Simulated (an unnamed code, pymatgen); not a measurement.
# What cell gives these lines?

A single-phase powder gives the lines below with Cu Kα (mean) X-rays, λ = 1.54184 Å. It contains Cu and Na.

Calculated pattern (pymatgen): kinematic powder X-ray diffraction, neutral independent atoms without anomalous dispersion, Lorentz-polarisation factor of an unpolarised beam without monochromator, no thermal factor. Listed are the 25 strongest lines between 5° and 55°, the first 24.

2θ in degrees (relative intensity): 19.530 (100), 23.084 (38), 27.364 (11), 29.763 (1.7), 31.795 (6.1), 32.269 (24), 33.909 (12), 36.095 (39), 38.526 (36), 39.658 (2.9), 40.927 (72), 44.932 (10), 45.373 (21), 45.934 (1.5), 47.178 (4.4), 47.950 (3.3), 49.838 (16), 50.033 (0.4), 50.044 (5.4), 51.507 (8.3), 52.747 (1.3), 53.459 (6.1), 53.986 (5.7), 54.388 (0.1)

Find the lattice, the cell and the symmetry.

A cell with orthorhombic axes accounts for every line: 1/d² = h²/a² + k²/b² + l²/c². Least squares over the listed lines gives 1/a² = 0.016841, 1/b² = 0.062575 and 1/c² = 0.031562 Å⁻².

```
2θ (°)  1/d² obs  hkl  1/d² calc
19.530   0.04840  101    0.04840
23.084   0.06736  200    0.06736
27.364   0.09414  011    0.09414
29.763   0.11098  111    0.11098
31.795   0.12625  002    0.12625
32.269   0.12994  210    0.12994
33.909   0.14308  102    0.14309
36.095   0.16150  211    0.16150
38.526   0.18313  301    0.18313
39.658   0.19361  202    0.19361
40.927   0.20566  112    0.20566
44.932   0.24571  311    0.24570
45.373   0.25030  020    0.25030
45.934   0.25619  212    0.25618
47.178   0.26945  400    0.26945
47.950   0.27782  302    0.27781
49.838   0.29870  121    0.29870
50.033   0.30089  103    0.30090
```

(The table shows the first 18 lines; the rest index alike.) Cell: a = 7.7058 Å, b = 3.9976 Å, c = 5.6289 Å; volume 173.4 Å³. The axes may be named in another order, which changes the symbols below.

In the true structure no condition holds for general hkl: the lattice is primitive. Further conditions: 0kl: k+l=2n; hk0: h=2n (conditions on zones mark glide planes, those on rows screw axes). Absences alone leave Pn2_1a and Pnma; intensities must choose among them.

The lines alone don't give the cell's content. In the model, 4 formula units of NaCu fill the cell, 21.7 Å³ a site, density 3.31 g/cm³.

The pattern was computed from this structure, NaCu, Pnma (no. 62):

```csv
site,atom,x,y,z
4c,Cu,0.4725,3/4,0.5957
4c,Na,0.3255,3/4,0.1073
```

The structure is made up (other elements in a known structure type) and was relaxed with DFT (PBEsol) in that symmetry; it need not be stable.

Wall times of the underlying runs (NaCu), all on 4 threads of AMD EPYC 7B13 (Zen 3), shared host:

| program | run | level | atoms | k-mesh | cutoff | wall time |
| --- | --- | --- | --- | --- | --- | --- |
| pymatgen | X-ray powder pattern | – | – | – | – | 1.6 s |
| unnamed code | cell relaxation | PBEsol, spin-polarised | 8 | 4×7×4 | 420 eV | 2.5 min |

[Logs are printed without paths, hosts, clocks, repeated set-up lines and the standing remarks that a program may print on its own settings, such as how far it seeks lower states.]

[A formula made up here can match a known compound.]
